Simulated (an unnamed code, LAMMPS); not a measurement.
# How settings change the result for liquid HfO2 at 3173 K (135 atoms), part 3 of 3

One fixed geometry of liquid HfO2 at 3173 K (135 atoms) is solved on a ladder of settings. A setting counts as converged where the r.m.s. difference of forces stays under 1 % of the r.m.s. force.

unnamed code; Kohn-Sham DFT, PBE, PAW (set soft_2), plane waves.

The cell: 45 Hf and 90 O. The starting topology of bonds comes from the classical model. Only the Γ point is sampled in the main run, in a cell whose shortest periodic width is 12 Å. Spin–orbit coupling is left out.

So far. Step 9 (Support functions medium): Forces differ from the reference by 4.5 meV/Å r.m.s., 0.26 % of their size, well within a tolerance of 1 %; the energy by -6.4 meV/atom and the pressure by -0.029 GPa. It took 89 s and 18 cycles; the reference's time can't be set against it, since the two runs asked for unlike analyses. The two runs also began from different starting densities, which bears on cycles and time.

**11. Own harder PAW set (930 eV)**

Another set of potentials is tried, to see how much of the result hangs on them. Both sets freeze the same number of core electrons. Besides, the cutoff goes from 420 to 930 eV.

This step: Kohn-Sham DFT, PBE, PAW (dft set), plane waves (unnamed code).

Contents of input.yaml:

```yaml
crystal:
  lattice:
    - [12.4477, 0.0, 0.0]
    - [0.0, 12.4477, 0.0]
    - [0.0, 0.0, 12.4477]
  atoms:
    [... the 135 atom lines of step 3 ...]
kpoints:
  mp_grid: { grid: [1, 1, 1] }
hamiltonian:
  xc: pbe
  pseudopotentials: { kind: paw, source: dft }
scf:
  occupations: { method: gaussian, width: 0.05 }
output:
  forces: true
  stress: true
  populations: true
  dos:
    method: { smearing: { sigma: 0.15 } }
    de: 0.1
    projected: { site_lists: { Hf: [Hf], O: [O] } }
  eigenvalues: true
```

The run is started by

```console
$ dft run input.yaml --threads 16 --pin off --max-ram 31232MiB --backend cpu --events-out ev --progress --plain --runs-dir out
```

Numbers of over 12 decimals in the logs are rounded to 6 here.

What it wrote:

```text
[...]
Crystal: 135 atoms, lattice volume = 1928.712 Å³
Basis set: ecut = 930 eV, 124289 PW (Γ), exchange–correlation on 288×288×288 points (8 copies of the dense FFT grid, shifted against one another)
Bands: 1026, of which v1, the nominal top of the filled ones, is band 855 counted from 1 (854 counted from 0)
Symmetry: 1 space group operations
[...]
k-points: 1
[...]
SCF iter   1: F=—  HF=-759470.542679 eV  |F-HF|=—  |Δ(HF+E_count)|=         —  Δρ=9.36e-2  dr2=1.67e2  ethr=3.10e-3  ⟨swp⟩=6.0  Hψ=3291  notcnv=0  defer=91
[...]
SCF iter  16: F=—  HF=-759422.990217 eV  |F-HF|=—  |Δ(HF+E_count)|=   1.44e-7  Δρ=2.55e-6  dr2=1.59e-7  ethr=3.75e-11  ⟨swp⟩=3.0  Hψ=1574  notcnv=0  defer=163
SCF iter  17: F=-759422.990217 eV  HF=-759422.990217 eV  |F-HF|=2.71e-8  |Δ(HF+E_count)|=   1.20e-7  Δρ=1.88e-6  dr2=7.16e-8  ethr=5.85e-12  ⟨swp⟩=14.0  Hψ=5216  notcnv=0
SCF 1 converged in 17 iterations: F = -759422.990217 eV  dr2 = 7.16e-8
[...]
SCF converged after 17 iterations
Free energy (F): -759422.990217 eV
[...]
Internal energy: -759422.990217 eV  (E = F + TS)
E sigma→0 (E₀):  -759422.990217 eV
Fermi energy:    11.466794 eV
[...]
Σ components = -759422.990217   (vs F -759422.990217, Δ=0.00e0)
--- Forces (eV/Å), atoms counted from 1 ---
  atom   1  Hf     4.31229186    -0.13793123    -0.52759722
  atom   2  Hf    -2.92398932     0.52402634     1.18454742
  atom   3  Hf     0.64157600     0.58245909     0.41883710
  atom   4  Hf     2.03229101     3.25218526     1.00633041
[...]
atom 135  O      2.09938888    -2.26282215     0.98067458
  max |Σ_I F_I| component: 9.47e-5 eV/Å
--- Stress (GPa, compression-positive) ---
       -9.334636      -0.964124       0.123727
       -0.964124      -9.381281      -2.478690
        0.123727      -2.478690      -7.200531
  P = ⅓ Tr σ = -8.6388 GPa (-86.388 kbar)
--- Band table (eV) ---
[...]
--- Löwdin populations: 135 sites ---
  site symbol       q [e]
     0     Hf     24.4926
     1     Hf     24.5492
     2     Hf     24.5531
[...]
134      O      6.6544
  spilling = 0.002691 (of n_electrons = 1710.000000)
```

Run time: 46 s. Hardware: 16 threads of AMD EPYC 9R45, shared host; peak memory 13 GiB; 11 min of CPU time.

Keys that differ from the reference: hamiltonian.pseudopotentials.kind = "paw" and hamiltonian.pseudopotentials.source = "dft".

Forces differ from the reference by 3.7 meV/Å r.m.s., 0.22 % of their size; the pressure by +0.037 GPa. It took 46 s and 17 cycles; the reference's time can't be set against it, since the two runs asked for unlike analyses.

**12. All settings compared**

Differences are against the plane-wave reference (Kohn-Sham DFT, PBE, PAW (set soft_2), plane waves), whose r.m.s. force component is 1.72 eV/Å. Energies are set beside the reference only for runs with its functional, potentials and electron count. The program adds a Pulay correction for the finite basis to its stress, so pressure follows the cutoff otherwise than in a code without one. Times are for 16 threads of AMD EPYC 9R45, shared host. The reference's time includes grids, which some other runs skip.

```
                        run  Δ force, r.m.s. (meV/Å)  share of r.m.s. force (%)  Δ energy (meV/atom)  Δ pressure (GPa)  Δ gap (eV)  cycles     time  host memory (GiB)
                  reference                        -                          -                    -                 -           -      13     16 s                4.8
              cutoff 600 eV                     3.94                      0.229                -4.88           -0.0125      4.0e-4      13     20 s                7.4
 functional r2SCAN (500 eV)                      113                       6.56                    -             -4.64       0.260      12     24 s                8.2
          functional revPBE                     38.2                       2.22                    -              2.68      0.0529      14     16 s                4.7
               k-mesh 2×2×2                     6.31                      0.367               -0.750            0.0071      0.0076      13  2.4 min                 21
      support functions low                     4.55                      0.264                -6.36           -0.0287     -1.0e-4      17     83 s                6.6
   support functions medium                     4.53                      0.263                -6.36           -0.0287     -1.0e-4      18     89 s                6.6
      dispersion D3(BJ)+ATM                     4.07                      0.236                    -             -1.87           0      13     15 s                4.8
own harder PAW set (930 eV)                     3.70                      0.215                    -            0.0371     -5.0e-4      17     46 s                 13
```

**13. The reference in detail**

With the settings judged, the reference run is read for its physics.

Neighbours are counted within 2.83 Å (O-Hf).

Length of the force by element and coordination:

```csv
element,coordination,atoms,mean length of the force (eV/Å),spread,least,most
Hf,all,45,3.65,1.60,0.959,8.27
Hf,4,1,4.34,0,4.34,4.34
Hf,5,5,2.43,0.931,1.60,4.17
Hf,6,26,4.04,1.81,0.959,8.27
Hf,7,12,3.20,0.973,1.71,4.83
Hf,8,1,4.19,0,4.19,4.19
O,all,90,2.12,0.970,0.304,5.02
O,2,8,2.04,0.515,1.43,2.82
O,3,67,2.15,1.07,0.304,5.02
O,4,15,1.99,0.614,1.14,3.06
```

Intrinsic-atomic-orbital charges by element and coordination:

```csv
element,coordination,atoms,mean charge (e),spread,least,most
Hf,all,45,1.45,0.0632,1.34,1.56
Hf,4,1,1.53,0,1.53,1.53
Hf,5,5,1.48,0.0742,1.34,1.55
Hf,6,26,1.44,0.0641,1.34,1.56
Hf,7,12,1.43,0.0479,1.36,1.53
Hf,8,1,1.49,0,1.49,1.49
O,all,90,-0.723,0.0521,-0.866,-0.596
O,2,8,-0.724,0.0426,-0.803,-0.665
O,3,67,-0.724,0.0536,-0.866,-0.604
O,4,15,-0.719,0.0496,-0.796,-0.596
```

Density of states as counts of states in windows of 1 eV (from the Fermi level), total and the larger projections:

```csv
from (eV),to (eV),total,O p,Hf d
-10,-9,0.0,0.0,0.0
-9,-8,4.2,3.0,0.9
-8,-7,18.8,13.5,3.9
-7,-6,47.0,33.7,10.0
-6,-5,99.3,73.1,20.5
-5,-4,104.0,82.0,17.0
-4,-3,111.3,93.3,13.1
-3,-2,90.7,80.1,7.5
-2,-1,52.8,47.6,3.6
-1,0,12.0,10.7,1.0
0,1,2.6,0.3,1.6
1,2,37.7,4.7,28.7
2,3,82.1,10.5,63.0
3,4,94.3,13.1,70.1
4,5,90.1,14.3,61.7
```

Between -26 and -10 eV lie 810 more states.

The stored curve holds about 1350 of the 1710 electrons; the rest, give or take the few that broadening carries across the Fermi level, lie in deeper levels below its range.

The levels nearest the highest filled one (over half full), pooled over k-points and spins:

```
level less the highest filled one (eV)  occupation
                                -0.566           2
                                -0.534           2
                                -0.263           2
                                -0.167           2
                               -0.0499           2
                                     0           2
                                 0.833           0
                                  1.44           0
                                  1.62           0
                                  1.66           0
                                  1.68           0
                                  1.79           0
```

Electrostatic potential energy in the ac plane at fractional y = 0.323, with atoms of Hf and O within 0.2 Å of it. With pseudopotentials it is smooth inside the atoms' cores, unlike the true potential.

Ten even steps from '0' (-30 eV) to '9' (17 eV), each cell a mean:
```
88888312799998313899995003887778999
65567423899998202799998657888899988
10015789999999878999999876567899986
00004799999999999889998741125898775
31126899999999999988788741125851146
76678999999999989851048875567851048
99999999996348988850048988888997799
99999999981005999987788888888999999
88899999996348999998765578888766789
20289999998777889987521257887422467
00179999875212578656410147876200156
75688888761000263002754578887411368
76546742462000265225888899998766788
74213654676434688888888789999623788
75334688888888888766786359998200488
87767889999999988643577789999634799
99888999999999998754578999999988999
99999999999999998756789999999999999
99888999999999999657999999999999878
67655788668999999999999999998888511
54100368779998899999999999976557522
72000158999988889999999999741014788
74100368999988888999999988730003688
87656778999988888999996215763236889
```
Columns run along a (12.4 Å; values clipped at the 3rd and 97th percentile), rows up along c (12.4 Å). Atoms in or near the plane, at fractional coordinates: Hf at (0.05, 0.85), Hf at (0.35, 0.50), Hf at (0.10, 0.10), O at (0.87, 0.39), O at (0.33, 0.68), O at (0.03, 0.57), O at (0.68, 0.98), O at (0.91, 0.78), O at (0.57, 0.74), O at (0.51, 0.50).

Valence density in the ac plane at fractional y = 0.323, with atoms of Hf and O within 0.2 Å of it. It is the smooth field of the valence electrons, not physical close to the nuclei.

Ten steps, logarithmic in the rise over the least value, from '0' (0 e/Å³) to '9' (26 e/Å³), each cell a mean:
```
00112465310012565210014665211100000
23322455310012565310012343110000000
68863222100001232100000112220000002
79974100000000000000000135652112323
46752100000000000112321136652245643
11111100001111000246642113321246642
00000100014543100246642100000123321
00000000025664100123321000000000000
22210000013542100001123210000011101
56531000001221100111356531111355423
66531000013565212343366531112577633
33321122226998534665233210001366422
12332245435898524554211110000122111
13554344322444211221112331001454310
12443212100111100112124442112576420
01221000000011111234322321001354310
01110000000011111234311000000111100
00000000000000012333200000000000000
10000001221000012343100000000001232
32232113442100001221000000000012455
34687422332100000000000000012332455
25899631110000000000000000146764222
13677421000000000000001221147874111
01222232100001222100013564224542100
```
Columns run along a (12.4 Å), rows up along c (12.4 Å). Atoms in or near the plane, at fractional coordinates: Hf at (0.05, 0.85), Hf at (0.35, 0.50), Hf at (0.10, 0.10), O at (0.87, 0.39), O at (0.33, 0.68), O at (0.03, 0.57), O at (0.68, 0.98), O at (0.91, 0.78), O at (0.57, 0.74), O at (0.51, 0.50).

Mean intrinsic-atomic-orbital charges: Hf +1.45, O -0.72 e. The largest share in the top eV of filled states is O p (91 % of the projected weight), and in the lowest eV of empty states Hf d (73 % of the projected weight).

**14. Distances and neighbours**

These statistics describe the geometry on which the runs were made.

Density 8.15 g/cm³, 14.29 Å³ an atom.

Pair distribution functions g(r), in bins of 0.2 Å:

```csv
r (Å),total,O-O,O-Hf,Hf-Hf
1.70,0.03,0.00,0.06,0.00
1.90,0.73,0.00,1.65,0.00
2.10,2.13,0.04,4.75,0.00
2.30,1.33,0.21,2.79,0.00
2.50,1.07,1.31,1.10,0.00
2.70,0.98,1.69,0.51,0.00
2.90,0.87,1.69,0.25,0.09
3.10,1.00,1.76,0.25,0.93
3.30,0.89,1.31,0.33,1.46
3.50,0.98,1.15,0.54,2.10
3.70,0.94,0.82,0.68,2.50
3.90,0.96,0.74,0.92,1.99
4.10,1.08,1.00,1.06,1.45
4.30,1.03,0.83,1.28,0.86
4.50,1.03,0.77,1.39,0.64
4.70,1.01,0.74,1.41,0.44
4.90,0.94,0.82,1.18,0.47
5.10,1.05,1.07,1.11,0.73
5.30,1.02,1.14,0.99,0.72
5.50,1.04,1.17,0.92,0.98
5.70,0.97,1.03,0.93,0.89
5.90,1.06,1.21,0.93,0.98
6.10,0.92,1.01,0.79,1.10
```

Bonds by pair of elements; cutoffs follow the first minimum of g(r), held within bounds set by covalent radii, and pairs that aren't listed don't count as bonded:

| pair A-B | cutoff (Å) | bonds | mean length (Å) | spread (Å) | shortest (Å) | B about A | A about B |
| --- | --- | --- | --- | --- | --- | --- | --- |
| O-Hf | 2.83 | 277 | 2.22 | 0.21 | 1.79 | 3.08 | 6.16 |

How many atoms have how many bonded neighbours:

```csv
element,mean,2,3,4,5,6,7,8
Hf,6.16,0,0,1,5,26,12,1
O,3.08,8,67,15,0,0,0,0
```

First main peaks of g(r), for some of the pairs, lie near 2.1 Å (O-Hf) and 3.7 Å (Hf-Hf). By these cutoffs 58 % of Hf atoms have 6 and 74 % of O atoms have 3 bonded neighbours.

Local excerpt of 10 atoms (numbers count through the whole input) about O119, which has 2 bonded neighbours where the commonest count for O is 3; x, y, z are measured from there.

```csv
atom,x,y,z,distance (Å),bonds,intrinsic-atomic-orbital charge (e),Fx,Fy,Fz (eV/Å)
O119,0.00,0.00,0.00,0.00,2,-0.74,-1.31,0.35,-0.99
Hf5,1.77,-0.36,0.89,2.01,6,1.41,-1.48,-4.12,-1.60
Hf26,-2.06,0.44,0.50,2.16,6,1.39,0.39,-1.87,0.93
O70,-0.97,1.37,1.95,2.58,4,-0.73,0.64,-0.03,1.49
Hf37,-0.36,0.33,-2.85,2.89,6,1.41,3.43,-0.21,-0.80
O116,-2.53,-1.51,-0.13,2.94,4,-0.80,0.89,0.27,-1.03
O84,1.55,-0.17,-2.62,3.05,3,-0.68,1.15,0.03,-1.51
O58,2.94,0.89,-0.42,3.10,3,-0.65,-0.60,-1.15,3.57
O114,0.75,-1.47,2.73,3.19,3,-0.77,-0.18,2.31,-0.90
O88,1.80,1.41,2.26,3.22,4,-0.72,1.57,-2.16,0.10
```

The column of bonds counts only the pairs O-Hf within 2.83 Å; other neighbours, such as metal atoms beside each other in a compound, aren't counted, and periodic images can show an atom twice.

**15. Outcome**

```yaml
free_energy_per_atom: -5619.9700 eV/atom
pressure: -8.676 GPa
r_m_s_force_component: 1.722 eV/Å
spacing_of_highest_filled_and_lowest_empty_level: 0.8331 eV
wall_time_of_the_9_dft_runs: 7.6 min
```

What this shows: Tightening the reference moves its forces by 0.23 % with a cutoff of 600 eV and 0.37 % with the k-mesh 2×2×2, within the tolerance. Of the other numerical variants, support functions medium (0.26 %) and support functions low (0.26 %) stay within 1 % of the reference. Among the changes of functional, dispersion, potentials or spin set against this reference, functional r2SCAN (500 eV) moves the forces most, by 113 meV/Å r.m.s. (6.6 %). At 135 atoms the fastest of the runs at a preset level, support functions low, takes roughly 5.2 times the time of plane waves (whose run also made extra analyses, so the like-for-like ratio is larger), in 17 SCF cycles against 13. Differences between support functions and plane waves include what basis error the plane-wave run still has.

Between filled and empty levels lie 0.833 eV (at Γ alone); a semilocal functional tends to put such gaps too low. In a disordered cell it changes from sample to sample and from frame to frame. Counting bonds as in the table, 58 % of Hf atoms have 6 and 74 % of O atoms have 3 bonded neighbours.

What to keep in mind: The force components of 1.7 eV/Å r.m.s. reflect the temperature of the frame as well as the gap between the generating potential and DFT. The pressure of -8.7 GPa is that of one thermal frame, in which the classical model's bond lengths enter as well as the volume, without the kinetic term.

Calculation beside experiment:

```csv
quantity,measured,this cell,difference,method of the measurement
nearest Hf–O distance,2.05 Å,2.07 Å,+1.0 %,X-ray diffraction
nearest Hf–Hf distance,3.67 Å,3.68 Å,+0.3 %,X-ray diffraction
number of O about Hf,7,6.16,-12.1 %,"X-ray diffraction, two-Gaussian fit to T_X(r)"
```

The cell differs from the measured distances by up to 1.0 % and neighbour counts by up to 12.1 %. Distances of this cell are positions of the first main peak of g(r), or bond means where the peak is narrow; means over all bonds within a cutoff lie farther out for broad shells. The network comes from the model that made the cell; DFT did not move the atoms, so distances and counts test that model. Our coordination numbers hang on a cutoff, and experiments count neighbours in their own ways.

[Logs are printed without paths, hosts, clocks, repeated set-up lines and the standing remarks that a program may print on its own settings, such as how far it seeks lower states.]

[Hosts, paths, dates, database ids (printed as entryN), source tags and the programs' standing remarks are cut or masked in the printed files.]
